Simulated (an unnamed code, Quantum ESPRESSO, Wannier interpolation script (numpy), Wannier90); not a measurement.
# Berry curvature and Hall response of free-standing triangular Ni monolayer, spacing 2.48 A, part 2 of 3

Aim: the intrinsic anomalous Hall and Nernst conductivities of free-standing triangular Ni monolayer, spacing 2.48 A, and how far they are converged.

Quantum ESPRESSO and Wannier90; PBE, plane waves, spinors with spin–orbit coupling; Wannier interpolation.

So far. Step 2 (SCF on spinors): The run ends ferromagnetic, in the typed pattern.

**7. Check of the interpolation**

Level of this step: PBE plane-wave DFT on spinors with spin-orbit coupling, PseudoDojo norm-conserving fully relativistic potentials; Wannier interpolation (Wannier90).

Before any sum the model is held against the path.

The input, w.win:

```
(the same file with)
geninterp = true
```

Started as:

```bash
$ OMP_NUM_THREADS=1 postw90.x w > geninterp.out
```

The log of the run:

```text
[excerpt: banners, tables of k-points and intermediate centres left out]
                                    SYSTEM
                                    ------
                              Lattice Vectors (Ang)
                    a_1     2.480000   0.000000   0.000000
                    a_2    -1.240000   2.147743   0.000000
                    a_3     0.000000   0.000000  14.000000
                   Unit Cell Volume:      74.56964  (Ang^3)
                        Reciprocal-Space Vectors (Ang^-1)
                    b_1     2.533542   1.462741  -0.000000
                    b_2     0.000000   2.925483   0.000000
                    b_3     0.000000  -0.000000   0.448799
 *----------------------------------------------------------------------------*
 |   Site       Fractional Coordinate          Cartesian Coordinate (Ang)     |
 +----------------------------------------------------------------------------+
 | ni   1   0.00000   0.00000   0.50000   |    0.00000   0.00000   7.00000    |
 *----------------------------------------------------------------------------*
 *-------------------------------- POSTW90 -----------------------------------*
 |  Number of Wannier Functions               :                18             |
 |  Number of electrons per state             :                 1             |
 |  Scissor shift applied to conduction bands :             0.000             |
 |  Number of valence bands                   :       not defined             |
 |  Fermi energy (eV)                         :             0.000             |
 |  Output verbosity (1=low, 5=high)          :                 1             |
 |  Timing Level (1=low, 5=high)              :                 1             |
 |  Optimisation (0=memory, 3=speed)          :                 3             |
[... cut ...]
 *----------------------------------------------------------------------------*
 *----------------------------------------------------------------------------*
 *------------------------Generic Band Interpolation--------------------------*
 |  Compute Properties at given k-points      :                 T             |
 |  Calculate band gradients                  :                 F             |
 |  Write data into a single file             :                 T             |
 *----------------------------------------------------------------------------*
 *---------------------------------- K-MESH ----------------------------------*
 +----------------------------------------------------------------------------+
 |                    Distance to Nearest-Neighbour Shells                    |
 |                    ------------------------------------                    |
 |          Shell             Distance (Ang^-1)          Multiplicity         |
 |          -----             -----------------          ------------         |
 +----------------------------------------------------------------------------+
 | The b-vectors are chosen automatically                                     |
 | The following shells are used:                       1,  2                 |
 +----------------------------------------------------------------------------+
 |                        Shell   # Nearest-Neighbours                        |
 |                        -----   --------------------                        |
 |                          1               2                                 |
 |                          2               6                                 |
 +----------------------------------------------------------------------------+
 | Completeness relation is fully satisfied [Eq. (B1), PRB 56, 12847 (1997)]  |
 +----------------------------------------------------------------------------+
 |                  b_k Vectors (Ang^-1) and Weights (Ang^2)                  |
 |                  ----------------------------------------                  |
 |            No.         b_k(x)      b_k(y)      b_k(z)        w_b           |
 |            ---        --------------------------------     --------        |
 +----------------------------------------------------------------------------+
 |                           b_k Directions (Ang^-1)                          |
 |                           -----------------------                          |
 |            No.           x           y           z                         |
 |            ---        --------------------------------                     |
 +----------------------------------------------------------------------------+
 Reading restart information from file w.chk :
 written on   at 21:50:20 ... done
 *---------------------------------------------------------------------------*
 |                      Generic Band Interpolation routines                  |
 *---------------------------------------------------------------------------*
 |                                All done.                                  |
 *---------------------------------------------------------------------------*
 All done: postw90 exiting
```

Wannier model against the run's bands. The electronic bands at the labelled points (eV, zero at the Fermi level; # counts the bands kept):

```
  point     #7     #8     #9    #10    #11   #12   #13   #14
      Γ  -1.22  -1.02  -0.93  -0.83   0.35  0.45  0.92  1.06
halfway  -1.13  -1.05  -0.97  -0.76  -0.33  0.24  5.03  5.07
      M  -0.27  -0.26   0.10   0.60   2.31  2.45  6.87  7.09
halfway  -0.76  -0.58  -0.25  -0.24   3.89  3.97  7.00  7.18
      K  -0.99  -0.83  -0.69  -0.24   7.17  7.23  7.28  7.32
halfway  -1.15  -0.97  -0.60  -0.48   0.10  0.19  6.75  6.76
      Γ  -1.22  -1.02  -0.93  -0.83   0.35  0.45  0.92  1.06
```

The same for DFT:

```csv
point,#7,#8,#9,#10,#11,#12,#13,#14
Γ,-1.22,-1.02,-0.93,-0.83,0.35,0.45,0.92,1.06
M,-0.27,-0.26,0.10,0.60,2.31,2.45,6.51,6.71
K,-0.99,-0.83,-0.69,-0.24,7.03,7.08,7.13,7.17
Γ,-1.22,-1.02,-0.93,-0.83,0.35,0.45,0.92,1.06
```

This step gave:

| Property | Result |
| --- | --- |
| miss along the path near the Fermi energy, r.m.s. | 0.0416 eV |
| miss along the path near the Fermi energy, largest | 0.3087 eV |

**8. Hall conductivity by postw90**

postw90 sums the same curvature point by point at zero temperature, here on a coarse mesh as a check of size and sign.

The input, w.win:

```
(the same file with)
berry = true
berry_task = ahc
berry_kmesh = 72 72 1
berry_curv_adpt_kmesh = 5
berry_curv_adpt_kmesh_thresh = 50
fermi_energy_min = -2.7920
fermi_energy_max = -0.7920
fermi_energy_step = 0.1
```

Started as:

```bash
$ OMP_NUM_THREADS=1 mpirun -n 2 postw90.x w > ahc.out
```

The log of the run:

```text
[excerpt: banners, tables of k-points and intermediate centres left out]
                                    SYSTEM
                                    ------
                              Lattice Vectors (Ang)
                    a_1     2.480000   0.000000   0.000000
                    a_2    -1.240000   2.147743   0.000000
                    a_3     0.000000   0.000000  14.000000
                   Unit Cell Volume:      74.56964  (Ang^3)
                        Reciprocal-Space Vectors (Ang^-1)
                    b_1     2.533542   1.462741  -0.000000
                    b_2     0.000000   2.925483   0.000000
                    b_3     0.000000  -0.000000   0.448799
 *----------------------------------------------------------------------------*
 |   Site       Fractional Coordinate          Cartesian Coordinate (Ang)     |
 +----------------------------------------------------------------------------+
 | ni   1   0.00000   0.00000   0.50000   |    0.00000   0.00000   7.00000    |
 *----------------------------------------------------------------------------*
 *-------------------------------- POSTW90 -----------------------------------*
 |  Number of Wannier Functions               :                18             |
 |  Number of electrons per state             :                 1             |
 |  Scissor shift applied to conduction bands :             0.000             |
 |  Number of valence bands                   :       not defined             |
 |  Fermi energy     :      21 steps from   -2.792 to   -0.792 eV             |
 |  Output verbosity (1=low, 5=high)          :                 1             |
 |  Timing Level (1=low, 5=high)              :                 1             |
 |  Optimisation (0=memory, 3=speed)          :                 3             |
[... cut ...]
 ==========     0.0000    -0.0000    33.1357
 Fermi energy (ev):   -1.7920
  Points triggering refinement:   12( 0.23%)
 AHC (S/cm)       x          y          z
 ==========     0.0000    -0.0000   -30.0955
 Fermi energy (ev):   -1.6920
  Points triggering refinement:   30( 0.58%)
 AHC (S/cm)       x          y          z
 ==========     0.0000    -0.0000   339.8368
 Fermi energy (ev):   -1.5920
  Points triggering refinement:   18( 0.35%)
 AHC (S/cm)       x          y          z
 ==========    -0.0000     0.0000   515.5054
 Fermi energy (ev):   -1.4920
  Points triggering refinement:   30( 0.58%)
 AHC (S/cm)       x          y          z
 ==========    -0.0000    -0.0000   553.3176
 Fermi energy (ev):   -1.3920
  Points triggering refinement:   30( 0.58%)
 AHC (S/cm)       x          y          z
 ==========    -0.0000     0.0000   313.1781
 Fermi energy (ev):   -1.2920
  Points triggering refinement:    0( 0.00%)
 AHC (S/cm)       x          y          z
 ==========    -0.0000    -0.0000    82.9079
 Fermi energy (ev):   -1.1920
  Points triggering refinement:    0( 0.00%)
 AHC (S/cm)       x          y          z
 ==========    -0.0000    -0.0000    87.3862
 Fermi energy (ev):   -1.0920
  Points triggering refinement:    0( 0.00%)
 AHC (S/cm)       x          y          z
 ==========     0.0000    -0.0000    46.3367
 Fermi energy (ev):   -0.9920
  Points triggering refinement:    0( 0.00%)
 AHC (S/cm)       x          y          z
 ==========     0.0000     0.0000    46.9520
 Fermi energy (ev):   -0.8920
  Points triggering refinement:    0( 0.00%)
 AHC (S/cm)       x          y          z
 ==========     0.0000    -0.0000    33.9000
 Fermi energy (ev):   -0.7920
  Points triggering refinement:    0( 0.00%)
 AHC (S/cm)       x          y          z
 ==========     0.0000     0.0000    28.3360
 All done: postw90 exiting
```

T = 0 K, mesh [72, 72, 1]. The anomalous Hall conductivity, xy by shift of the Fermi energy, zero at the Fermi energy typed for the model:

| shift of the Fermi energy (eV) | anomalous Hall conductivity, xy (e²/h) |
| --- | --- |
| -1.000 | -2.19 |
| -0.900 | -0.997 |
| -0.800 | -1.17 |
| -0.700 | -0.166 |
| -0.600 | -0.236 |
| -0.500 | -0.3 |
| -0.400 | -0.02 |
| -0.300 | 0.494 |
| -0.200 | 0.196 |
| -0.100 | 0.12 |
| 0.000 | -0.109 |
| 0.100 | 1.23 |
| 0.200 | 1.86 |
| 0.300 | 2 |
| 0.400 | 1.13 |
| 0.500 | 0.3 |
| 0.600 | 0.316 |
| 0.700 | 0.167 |
| 0.800 | 0.17 |
| 0.900 | 0.123 |
| 1.000 | 0.102 |

The scan is centred on the Fermi energy typed for the model. At zero temperature and on this coarse mesh it is a rough check: at zero shift it gives -0.109 against 0.243 from the script's dense sum, whose Fermi energy is moved by +22 meV, the other sign, so this small value isn't confirmed.

(Continued in part 3 of 3.)

[Logs and program files are shortened in this print: banners, set-up blocks, solver, clock and traceback lines can be left out without a mark of their own.]

[Logs are printed without paths, hosts, clocks, repeated set-up lines and the standing remarks that a program may print on its own settings, such as how far it seeks lower states.]

[Hosts, paths, dates, database ids (printed as entryN), source tags and the programs' standing remarks are cut or masked in the printed files.]

[Where a cell is said to come from a database of computed structures, the database is the Materials Project.]

[Lattice constants of own cells that a recipe calls measured were typed without a cited source.]

[This study's Quantum ESPRESSO runs used version 7.5.]
